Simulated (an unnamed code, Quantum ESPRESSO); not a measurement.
# Quantum ESPRESSO and the unnamed code on the carriers of NaAgBr2 (invented, started as alpha-NaFeO2)

Aim: do two plane-wave programs agree on the gap, masses and deformation potentials of NaAgBr2 (invented, started as alpha-NaFeO2)?

Calculated with Quantum ESPRESSO 7.5 and the unnamed code; DFT PBEsol, scalar-relativistic, plane waves, GBRV ultrasoft pseudopotentials, in the first sound run; inputs show where later runs differ.

## 1. The structure

Symmetry: R-3m, No. 166, trigonal system. Conventional cell: a = 4.145 Å, b = 4.145 Å, c = 19.704 Å, α = 90.00°, β = 90.00°, γ = 120.00°. Nearest to Na lie 6 Br at 2.96 Å. Nearest to Ag lie 6 Br at 2.85 Å. Nearest to Br lie 3 Ag at 2.85 Å and 3 Na at 2.96 Å. Farther neighbours and most contacts between anions are not listed.

## 2. Ground state, Quantum ESPRESSO

The self-consistent density of the unstrained cell, on which its band runs build.

The input, scf.in:

```
&CONTROL
  calculation = 'scf'
  prefix      = 'x'
  outdir      = './tmp'
  pseudo_dir  = './pseudo'
  tprnfor     = .true.
  tstress     = .true.
/
&SYSTEM
  ibrav       = 0
  nat         = 4
  ntyp        = 3
  ecutwfc     = 45.0
  ecutrho     = 270.0
  occupations = 'fixed'
  nbnd        = 23
/
&ELECTRONS
  conv_thr         = 1.0d-12
  mixing_beta      = 0.7
  electron_maxstep = 100
/
ATOMIC_SPECIES
 Na     22.9898  Na.upf
 Ag    107.8682  Ag.upf
 Br     79.9040  Br.upf
CELL_PARAMETERS angstrom
     2.072593190    1.196612236    6.568019842
    -2.072593190    1.196612236    6.568019842
     0.000000000   -2.393224472    6.568019842
ATOMIC_POSITIONS crystal
 Na     0.000000000   0.000000000   0.000000000
 Ag     0.500000000   0.500000000   0.500000000
 Br     0.245311784   0.245311784   0.245311784
 Br     0.754688216   0.754688216   0.754688216
K_POINTS automatic
 6 6 6 0 0 0
```

Started as:

```sh
> OMP_NUM_THREADS=1 mpirun -n 4 pw.x -nk 4 -in scf.in > scf.out
```

Log:

```text
Program PWSCF v.7.5

     This program is part of the open-source Quantum ESPRESSO suite
     for quantum simulation of materials; please cite
         "P. Giannozzi et al., J. Phys.:Condens. Matter 21 395502 (2009);
         "P. Giannozzi et al., J. Phys.:Condens. Matter 29 465901 (2017);
         "P. Giannozzi et al., J. Chem. Phys. 152 154105 (2020);
     in publications or presentations arising from this work. More details at

     Message from routine setup:
     using ibrav=0 with symmetry is DISCOURAGED, use correct ibrav instead

     G-vector sticks info
     --------------------
     sticks:   dense  smooth     PW     G-vecs:    dense   smooth      PW
     Sum        2121    1413    443                49397    26909    4709

     Using Slab Decomposition

     bravais-lattice index     =            0
     lattice parameter (alat)  =      13.2100  a.u.
     unit-cell volume          =     659.5532 (a.u.)^3
     number of atoms/cell      =            4
     number of atomic types    =            3
     number of electrons       =        42.00
     number of Kohn-Sham states=           23
     kinetic-energy cutoff     =      45.0000  Ry
     charge density cutoff     =     270.0000  Ry
     scf convergence threshold =      1.0E-12
     mixing beta               =       0.7000
     number of iterations used =            8  plain     mixing
     Exchange-correlation= SLA  PW   PSX  PSC
                           (   1   4  10   8   0   0   0)

     celldm(1)=  13.210038  celldm(2)=   0.000000  celldm(3)=   0.000000
     celldm(4)=   0.000000  celldm(5)=   0.000000  celldm(6)=   0.000000

     crystal axes: (cart. coord. in units of alat)
               a(1) = (   0.296489   0.171178   0.939570 )
               a(2) = (  -0.296489   0.171178   0.939570 )
               a(3) = (   0.000000  -0.342356   0.939570 )

     reciprocal axes: (cart. coord. in units 2 pi/alat)
               b(1) = (  1.686402  0.973645  0.354772 )
               b(2) = ( -1.686402  0.973645  0.354772 )
               b(3) = (  0.000000 -1.947289  0.354772 )

     PseudoPot. # 1 for Na read from file:
     ./pseudo/Na.upf
     Pseudo is Ultrasoft, Zval =  9.0
     Using radial grid of  819 points,  5 beta functions with:
                l(1) =   0
                l(2) =   0
                l(3) =   1
                l(4) =   1
                l(5) =   2
     Q(r) pseudized with  8 coefficients,  rinner =    1.250   1.250   1.250
                                                       1.250   1.250

     PseudoPot. # 2 for Ag read from file:
     ./pseudo/Ag.upf
     Pseudo is Ultrasoft + core correction, Zval = 19.0
     Using radial grid of  887 points,  6 beta functions with:
                l(1) =   0
                l(2) =   0
                l(3) =   1
                l(4) =   1
                l(5) =   2
                l(6) =   2
     Q(r) pseudized with  6 coefficients,  rinner =    1.300   1.300   1.300
                                                       1.300   1.300

     PseudoPot. # 3 for Br read from file:
     ./pseudo/Br.upf
     Pseudo is Ultrasoft + core correction, Zval =  7.0
     Using radial grid of  879 points,  6 beta functions with:
                l(1) =   0
                l(2) =   0
                l(3) =   1
                l(4) =   1
                l(5) =   2
                l(6) =   2
     Q(r) pseudized with  8 coefficients,  rinner =    1.200   1.200   1.200
                                                       1.200   1.200

     atomic species   valence    mass     pseudopotential
     Na                9.00    22.98980     Na( 1.00)
     Ag               19.00   107.86820     Ag( 1.00)
     Br                7.00    79.90400     Br( 1.00)

     12 Sym. Ops., with inversion, found

   Cartesian axes

     site n.     atom                  positions (alat units)
         1        Na     tau(   1) = (   0.0000000   0.0000000   0.0000000  )
         2        Ag     tau(   2) = (   0.0000000   0.0000000   1.4093553  )
         3        Br     tau(   3) = (  -0.0000000  -0.0000000   0.6914629  )
         4        Br     tau(   4) = (   0.0000000   0.0000000   2.1272477  )

     number of k points=    32
                       cart. coord. in units 2pi/alat
        k(    1) = (   0.0000000   0.0000000   0.0000000), wk =   0.0092593
        k(    2) = (   0.0000000  -0.3245482   0.0591287), wk =   0.0555556
        k(    3) = (   0.0000000  -0.6490965   0.1182574), wk =   0.0555556
        k(    4) = (   0.0000000   0.9736447  -0.1773861), wk =   0.0277778
        k(    5) = (  -0.2810670  -0.1622741   0.1182574), wk =   0.0555556
        k(    6) = (  -0.2810670  -0.4868224   0.1773861), wk =   0.1111111
        k(    7) = (  -0.2810670   1.1359189  -0.1182574), wk =   0.1111111
        k(    8) = (  -0.2810670   0.8113706  -0.0591287), wk =   0.1111111
        k(    9) = (  -0.2810670   0.4868224   0.0000000), wk =   0.0555556
        k(   10) = (  -0.5621340  -0.3245482   0.2365148), wk =   0.0555556
        k(   11) = (  -0.5621340   1.2981930  -0.0591287), wk =   0.1111111
        k(   12) = (  -0.5621340   0.9736447  -0.0000000), wk =   0.0555556
        k(   13) = (   0.8432011   0.4868224  -0.3547721), wk =   0.0277778
        k(   14) = (   0.0000000  -0.0000000   0.1773861), wk =   0.0185185
        k(   15) = (   0.0000000  -0.3245482   0.2365148), wk =   0.0555556
        k(   16) = (   0.0000000   1.2981930  -0.0591287), wk =   0.0555556
[...]
k(   25) = (   1.1242681  -0.0000000  -0.1773861), wk =   0.0555556
        k(   26) = (   0.8432011   0.4868224  -0.1773861), wk =   0.0555556
        k(   27) = (   0.0000000  -0.0000000   0.3547721), wk =   0.0185185
        k(   28) = (   0.0000000   1.6227412   0.0591287), wk =   0.0555556
        k(   29) = (   0.0000000   1.2981930   0.1182574), wk =   0.0555556
        k(   30) = (   1.4053351   0.8113706  -0.2365148), wk =   0.0555556
        k(   31) = (   1.4053351   0.4868224  -0.1773861), wk =   0.0555556
        k(   32) = (   0.0000000   0.0000000  -0.5321582), wk =   0.0092593

     Dense  grid:    49397 G-vectors     FFT dimensions: (  72,  72,  72)

     Smooth grid:    26909 G-vectors     FFT dimensions: (  60,  60,  60)

     Initial potential from superposition of free atoms

     starting charge      41.4935, renormalised to      42.0000
     Starting wfcs are   26 randomized atomic wfcs

     per-process dynamical memory:    67.0 Mb

     Self-consistent Calculation

     iteration #  1     ecut=    45.00 Ry     beta= 0.70
     Davidson diagonalization with overlap
     ethr =  1.00E-02,  avg # of iterations =  2.7

[...]
iteration # 13     ecut=    45.00 Ry     beta= 0.70
     Davidson diagonalization with overlap
     ethr =  1.58E-13,  avg # of iterations =  3.3

     total energy              =    -472.00500426 Ry
     estimated scf accuracy    <          1.9E-11 Ry

     iteration # 14     ecut=    45.00 Ry     beta= 0.70
     Davidson diagonalization with overlap
     ethr =  1.00E-13,  avg # of iterations =  2.3

     total energy              =    -472.00500426 Ry
     estimated scf accuracy    <          1.7E-12 Ry

     iteration # 15     ecut=    45.00 Ry     beta= 0.70
     Davidson diagonalization with overlap
     ethr =  1.00E-13,  avg # of iterations =  1.1

     End of self-consistent calculation

          k = 0.0000 0.0000 0.0000 (  3375 PWs)   bands (ev):

   -84.3671 -47.9165 -47.9058 -47.9058 -45.3574 -17.4498 -17.4435 -17.4435
    -9.2336  -8.7873   0.9187   1.8074   1.8074   3.0224   3.0224   3.3622
     3.7887   3.7887   3.9550   4.9911   4.9911   7.0930   9.4821

          k = 0.0000-0.3245 0.0591 (  3375 PWs)   bands (ev):

   -84.3670 -47.9164 -47.9061 -47.9059 -45.3573 -17.4488 -17.4469 -17.4441
    -9.1492  -8.7765   1.1400   1.7440   1.8511   2.5640   2.8772   3.1919
     3.5646   3.7693   3.8128   4.7041   4.8994   8.1250  10.3007

          k = 0.0000-0.6491 0.1183 (  3351 PWs)   bands (ev):

   -84.3670 -47.9164 -47.9065 -47.9060 -45.3572 -17.4538 -17.4466 -17.4455
    -8.9622  -8.7643   1.4109   1.6332   1.8873   1.9283   2.8286   2.8895
     3.1365   3.5749   3.5832   4.5791   4.8434   9.2890  10.4405

          k = 0.0000 0.9736-0.1774 (  3356 PWs)   bands (ev):

   -84.3670 -47.9163 -47.9068 -47.9061 -45.3571 -17.4572 -17.4462 -17.4456
    -8.8152  -8.8070   1.1172   1.8268   1.8466   1.8681   2.7587   3.0592
     3.0635   3.2069   3.4060   4.5773   4.8549   9.2807  10.5345

          k =-0.2811-0.1623 0.1183 (  3371 PWs)   bands (ev):

   -84.3670 -47.9164 -47.9061 -47.9059 -45.3573 -17.4488 -17.4469 -17.4441
    -9.1420  -8.7847   1.1711   1.7481   1.8539   2.5259   2.8800   3.1948
     3.5029   3.7596   3.7864   4.7966   4.9257   8.1494  10.1899

          k =-0.2811-0.4868 0.1774 (  3354 PWs)   bands (ev):

   -84.3670 -47.9164 -47.9063 -47.9060 -45.3572 -17.4513 -17.4474 -17.4457
    -9.0041  -8.7740   1.4426   1.6350   1.8514   2.1889   2.4458   3.1622
     3.2274   3.5167   3.7961   4.5887   4.8294   9.2327  10.6513

          k =-0.2811 1.1359-0.1183 (  3357 PWs)   bands (ev):

   -84.3670 -47.9163 -47.9067 -47.9062 -45.3571 -17.4553 -17.4481 -17.4456
    -8.8456  -8.7764   1.2984   1.5638   1.8673   2.2082   2.3900   2.6704
     3.2687   3.3032   3.6316   4.5524   4.7140   9.5784  11.4536

          k =-0.2811 0.8114-0.0591 (  3353 PWs)   bands (ev):

   -84.3670 -47.9163 -47.9067 -47.9062 -45.3571 -17.4553 -17.4481 -17.4456
    -8.8576  -8.7643   1.2868   1.6803   1.9418   2.0988   2.3496   2.5803
     3.2587   3.3002   3.6356   4.4713   4.8721   9.5809  11.0284

          k =-0.2811 0.4868 0.0000 (  3357 PWs)   bands (ev):

[...]
3.1966   3.4941   3.8297   4.5397   4.9177   9.1892  10.6699

          k =-0.5621-0.3245 0.2365 (  3358 PWs)   bands (ev):

[...]
3.1625   3.4619   3.5027   4.9124   4.9661   8.9940   9.6469

          k =-0.5621 1.2982-0.0591 (  3366 PWs)   bands (ev):

[...]
3.2656   3.3137   3.5340   4.7076   4.8794   9.1128  10.3799

          k =-0.5621 0.9736-0.0000 (  3360 PWs)   bands (ev):

[...]
3.1605   3.4884   3.5399   4.5469   4.7203   9.6335  11.2264

          k = 0.8432 0.4868-0.3548 (  3358 PWs)   bands (ev):

[...]
3.0972   3.2071   3.3643   5.0036   5.0260   8.4666   9.6629

          k = 0.0000-0.0000 0.1774 (  3378 PWs)   bands (ev):

[...]
3.7146   3.7519   3.7519   5.0204   5.0204   7.4335   9.4908

          k = 0.0000-0.3245 0.2365 (  3368 PWs)   bands (ev):

[...]
3.3915   3.7724   3.9264   4.5020   4.9411   8.4727  10.3608

          k = 0.0000 1.2982-0.0591 (  3374 PWs)   bands (ev):

[...]
3.1343   3.5502   3.7171   4.3170   4.8823   9.2144  10.8422

          k = 0.0000 0.9736-0.0000 (  3356 PWs)   bands (ev):

[...]
k = 0.0000 0.6491 0.0591 (  3340 PWs)   bands (ev):

[...]
k =-0.2811-0.1623 0.2956 (  3374 PWs)   bands (ev):

[...]
k =-0.2811 1.4605 0.0000 (  3364 PWs)   bands (ev):

[...]
k =-0.2811 1.1359 0.0591 (  3358 PWs)   bands (ev):

[...]
k =-0.2811 0.8114 0.1183 (  3358 PWs)   bands (ev):

[...]
k = 1.1243 0.6491-0.2956 (  3364 PWs)   bands (ev):

[...]
k = 1.1243 0.3245-0.2365 (  3363 PWs)   bands (ev):

[...]
k = 1.1243-0.0000-0.1774 (  3368 PWs)   bands (ev):

[...]
3.1605   3.4972   3.5293   4.5606   4.7080   9.6399  11.1896

          k = 0.8432 0.4868-0.1774 (  3358 PWs)   bands (ev):

[...]
3.0758   3.2071   3.3851   4.8920   4.9846   8.6396   9.9096

          k = 0.0000-0.0000 0.3548 (  3395 PWs)   bands (ev):

[...]
3.4857   3.6819   3.6819   5.0749   5.0749   8.1407   9.4349

          k = 0.0000 1.6227 0.0591 (  3375 PWs)   bands (ev):

[...]
3.1882   3.7120   3.9004   4.5020   5.0033   8.9187  10.2180

          k = 0.0000 1.2982 0.1183 (  3367 PWs)   bands (ev):

   -84.3670 -47.9164 -47.9065 -47.9060 -45.3572 -17.4538 -17.4467 -17.4455
    -8.9031  -8.8252   1.1871   1.4847   1.9310   2.2955   2.7710   3.0749
     3.1620   3.5051   3.6663   4.3972   4.9606   9.0106  10.4925

          k = 1.4053 0.8114-0.2365 (  3383 PWs)   bands (ev):

   -84.3670 -47.9165 -47.9061 -47.9059 -45.3573 -17.4489 -17.4469 -17.4442
    -9.0423  -8.8941   1.5253   1.6202   1.8894   2.5476   2.8536   3.1201
     3.1582   3.6894   3.8635   4.5991   5.0260   9.0313  10.0073

          k = 1.4053 0.4868-0.1774 (  3358 PWs)   bands (ev):

   -84.3670 -47.9164 -47.9063 -47.9060 -45.3572 -17.4513 -17.4474 -17.4457
    -8.9357  -8.8457   1.4014   1.4850   1.9162   2.3842   2.4228   3.1721
     3.3405   3.5904   3.7288   4.4141   4.8406   9.3560  10.6288

          k = 0.0000 0.0000-0.5322 (  3392 PWs)   bands (ev):

   -84.3671 -47.9165 -47.9059 -47.9059 -45.3574 -17.4499 -17.4435 -17.4435
    -9.1003  -8.9373   1.5344   1.8421   1.8421   2.6497   3.0235   3.0235
     3.4539   3.6484   3.6484   5.1004   5.1004   8.6142   9.2777

     highest occupied, lowest unoccupied level (ev):     5.1004    7.0930

!    total energy              =    -472.00500426 Ry
     estimated scf accuracy    <          3.9E-13 Ry

     The total energy is the sum of the following terms:
     one-electron contribution =    -304.17413603 Ry
     hartree contribution      =     164.44757356 Ry
     xc contribution           =     -82.28832561 Ry
     ewald contribution        =    -249.99011618 Ry

     convergence has been achieved in  15 iterations

     Forces acting on atoms (cartesian axes, Ry/au):

     atom    1 type  1   force =     0.00000000    0.00000000    0.00000000
     atom    2 type  2   force =     0.00000000    0.00000000   -0.00000000
     atom    3 type  3   force =    -0.00000000   -0.00000000    0.00001462
     atom    4 type  3   force =    -0.00000000   -0.00000000   -0.00001462

     Total force =     0.000021     Total SCF correction =     0.000000

     Computing stress (Cartesian axis) and pressure

          total   stress  (Ry/bohr**3)                   (kbar)     P=       -1.82
  -0.00001178  -0.00000000   0.00000000           -1.73       -0.00        0.00
   0.00000000  -0.00001178   0.00000000            0.00       -1.73        0.00
  -0.00000000  -0.00000000  -0.00001364           -0.00       -0.00       -2.01

     Writing all to output data dir ./tmp/x.save/ :
     XML data file, charge density, pseudopotentials, collected wavefunctions

   JOB DONE.
```

Wall time 53 s (4 MPI ranks of Arm Neoverse V2, shared host); peak memory 0.15 GiB.

Numbers from this step:

| Item | Value |
| --- | --- |
| free energy | -6421.9552 eV |
| energy per atom | -1605.4888 eV |
| volume per atom | 24.43 Å³ |
| pressure | -0.1823 GPa |
| gap on the ground-state mesh | 1.993 eV |

At this level the gap is 1.99 eV on the k-mesh of the self-consistent run, which can miss the band edges.

[end of part 1 of 4]

[Launcher and loader lines and one remark on files are left out of these logs.]

[Logs are printed without paths, hosts, clocks, repeated set-up lines and the standing remarks that a program may print on its own settings, such as how far it seeks lower states.]

[Hosts, paths, dates, database ids (printed as entryN), source tags and the programs' standing remarks are cut or masked in the printed files.]
